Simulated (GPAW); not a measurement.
# 1T-TiS2 monolayer in an electric field, part 2 of 2

How does 1T-TiS2 monolayer screen a perpendicular field?

GPAW 26.7.0; GPAW, PAW setups; layer in a repeated cell with vacuum, relaxation of atoms and in-plane cell (the session's first sound run).

So far. Step 5 (In a field): The dipole is now -0.0268 e Å, against 4.5e-4 in the run without a field. Step 8 (Field on): The dipole is now 0.0268 e Å, against 4.5e-4 in the run without a field.

### Step 9. In a field

Level of this step: GPAW, PAW setups; slab in vacuum (GPAW).

Input file run.py:

```python
import json
import numpy as np
from ase import Atoms
from gpaw import GPAW, PW
from gpaw.external import ConstantElectricField

slab = Atoms(
    ['S', 'Ti', 'S'],
    positions=[
        [1.70414, 0.98388, 9.00000],
        [0.00000, -0.00000, 10.42712],
        [-0.00000, 1.96777, 11.85425]],
    cell=[[3.40828, 0.0, 0.0], [-1.70414, 2.95166, 0.0], [0.0, 0.0, 20.8542]],
    pbc=[True, True, False])

slab.calc = GPAW(mode=PW(400), xc='PBE', kpts={'size': (9, 9, 1), 'gamma': True},
                 occupations={'name': 'fermi-dirac', 'width': 0.05}, nbands='160%',
                 convergence={'density': 1e-05}, maxiter=200,
                 poissonsolver={'dipolelayer': 'xy'},
                 external=ConstantElectricField(0.2, [0, 0, 1]),
                 symmetry={'tolerance': 1e-3}, txt='slab.txt')
result = {}
energy = slab.get_potential_energy()
fermi = slab.calc.get_fermi_level()
v = slab.calc.get_electrostatic_potential().mean((0, 1)) - fermi
n = slab.calc.get_pseudo_density().mean((0, 1))
L = slab.cell[2, 2]
z = np.arange(len(v)) * L / len(v)
low, high = slab.positions[:, 2].min(), slab.positions[:, 2].max()
below, above = np.interp([low - 6.8, high + 6.8], z, v)
slopes = [np.interp(x, z, np.gradient(v, z)) for x in (low - 6.8, high + 6.8)]
eps = np.array([[slab.calc.get_eigenvalues(k, s) for k in range(len(slab.calc.get_ibz_k_points()))]
                for s in range(slab.calc.get_number_of_spins())]) - fermi
top, bottom = eps[eps < 0].max(), eps[eps > 0].min()
dipole = slab.get_dipole_moment()[2]
print(f'energy {energy:.4f} eV, Fermi level {fermi:.4f} eV, dipole {dipole:.5f} e A')
print(f'potential 6.8 A off the faces, from the Fermi level: lower {below:.4f} eV, upper {above:.4f} eV')
print(f'slope of the potential there: lower {slopes[0]:.5f}, upper {slopes[1]:.5f} eV/A')
print(f'nearest levels on the mesh: {top:.4f} and {bottom:.4f} eV')
print('magnetic moment', round(slab.get_magnetic_moment(), 3))
result.update(energy=energy, fermi=fermi, dipole=dipole, below=below, above=above, slopes=slopes, edges=[top, bottom],
              z=z.tolist(), v=v.tolist(), n=n.tolist(), positions=slab.positions.tolist(),
              forces=slab.get_forces(apply_constraint=False).tolist(), moments=slab.get_magnetic_moments().tolist())
json.dump(result, open('result.json', 'w'))
```

Command:

```bash
$ OMP_NUM_THREADS=1 OPENBLAS_NUM_THREADS=1 python run.py
```

Output:

```text
energy -18.6716 eV, Fermi level -2.5970 eV, dipole 0.05359 e A
potential 6.8 A off the faces, from the Fermi level: lower 6.2684 eV, upper 5.3044 eV
slope of the potential there: lower -0.00003, upper 0.00003 eV/A
nearest levels on the mesh: -0.5475 and 0.0137 eV
magnetic moment 0.0
```

It took 62 s on 1 thread of Arm Neoverse V1, shared host; peak memory 0.25 GiB.

Electrostatic potential energy of an electron (without an applied field's), less the Fermi level, planar mean against z:

z (Å), electrostatic potential energy of an electron (without an applied field's), less the Fermi level, planar mean (eV) and a bar from the least value:
```
      0.0        5.8 #############################
      0.5        6.3 ##############################
      1.0        6.3 ##############################
      1.5        6.3 ##############################
      2.0        6.3 ##############################
      2.5        6.3 ##############################
      3.0        6.3 ##############################
      3.5        6.3 ##############################
      4.0        6.3 ##############################
      4.5        6.3 ##############################
      5.0        6.3 ##############################
      5.5        6.3 ##############################
      6.0        6.3 ##############################
      6.5        6.2 ##############################
      7.0        6.2 ##############################
      7.5        5.9 #############################
      8.0        4.3 ###########################
      8.5       -2.5 ##################
      9.0      -15.3 
      9.5       -6.5 ############
     10.0       -8.5 #########
     10.5      -14.2 ##
     11.0       -6.6 ############
     11.5       -9.5 ########
     12.0      -13.7 ##
     12.5       -0.3 #####################
     13.0        4.1 ###########################
     13.5        5.1 ############################
     14.0        5.3 #############################
     14.5        5.3 #############################
     15.0        5.3 #############################
     15.5        5.3 #############################
     16.0        5.3 #############################
     16.5        5.3 #############################
     17.0        5.3 #############################
     17.5        5.3 #############################
     18.0        5.3 #############################
     18.5        5.3 #############################
     19.0        5.3 #############################
     19.5        5.3 #############################
     20.0        5.3 #############################
     20.5        5.4 #############################
```

The dipole is now 0.0536 e Å, against 4.5e-4 in the run without a field.

### Step 10. In a field

run.py: that of step 9 with these lines changed.

```diff
@@ -19,3 +19,3 @@
                  poissonsolver={'dipolelayer': 'xy'},
-                 external=ConstantElectricField(0.2, [0, 0, 1]),
+                 external=ConstantElectricField(0.3, [0, 0, 1]),
                  symmetry={'tolerance': 1e-3}, txt='slab.txt')
```

Output:

```text
energy -18.6783 eV, Fermi level -2.5988 eV, dipole 0.08041 e A
potential 6.8 A off the faces, from the Fermi level: lower 6.5120 eV, upper 5.0657 eV
slope of the potential there: lower -0.00004, upper 0.00002 eV/A
nearest levels on the mesh: -0.5475 and 0.0136 eV
magnetic moment 0.0
```

Elapsed: 58 s, on 1 thread; peak memory 0.25 GiB.

The dipole is now 0.0804 e Å, against 4.5e-4 in the run without a field.

### Step 11. The series

The members are put on one axis.

This step: induced dipole against applied field (GPAW 26.7.0).

Table of dipole along the normal by field:

| field (V/Å) | dipole along the normal (e·Å) |
| --- | --- |
| -0.200 | -0.0536 |
| -0.100 | -0.0268 |
| -0.050 | -0.0134 |
| 0.000 | 4.5e-4 |
| 0.050 | 0.0134 |
| 0.100 | 0.0268 |
| 0.200 | 0.0536 |
| 0.300 | 0.0804 |

### Step 12. Outcome

```
work function, upper and lower face            : 5.780 and 5.788 eV
dipole along the normal                        : 4.5e-4 e Å
induced dipole per field                       : 0.268 e Å per V/Å
out-of-plane polarisability per area, α/(ε0 A) : 4.82 Å
```

**Reading.** The field induces 0.268 e Å per V/Å, a polarisable thickness α/(ε0 A) of 4.82 Å beside 2.85 Å between the outermost nuclei. A perfect conductor would give the distance between its two image planes; a dielectric of thickness t gives t(1 - 1/ε). The induced dipole is linear in the field over this range. The small printed dipole stands for a step of -8.1 meV from the lower to the upper face, and the probes find -8.1 meV; values this small are near the numerical noise of both. A level lies at the Fermi level, so the layer came out without a gap at this level of theory, however far the next level lies. The runs had no spin polarisation, so a magnetic state, which thin layers of d-metal atoms can have, wasn't tested. The layer's cell and atoms come from the relaxation; spin-orbit coupling and temperature are left out.

[Logs are printed without paths, hosts, clocks, repeated set-up lines and the standing remarks that a program may print on its own settings, such as how far it seeks lower states.]

[Hosts, paths, dates, database ids (printed as entryN), source tags and the programs' standing remarks are cut or masked in the printed files.]
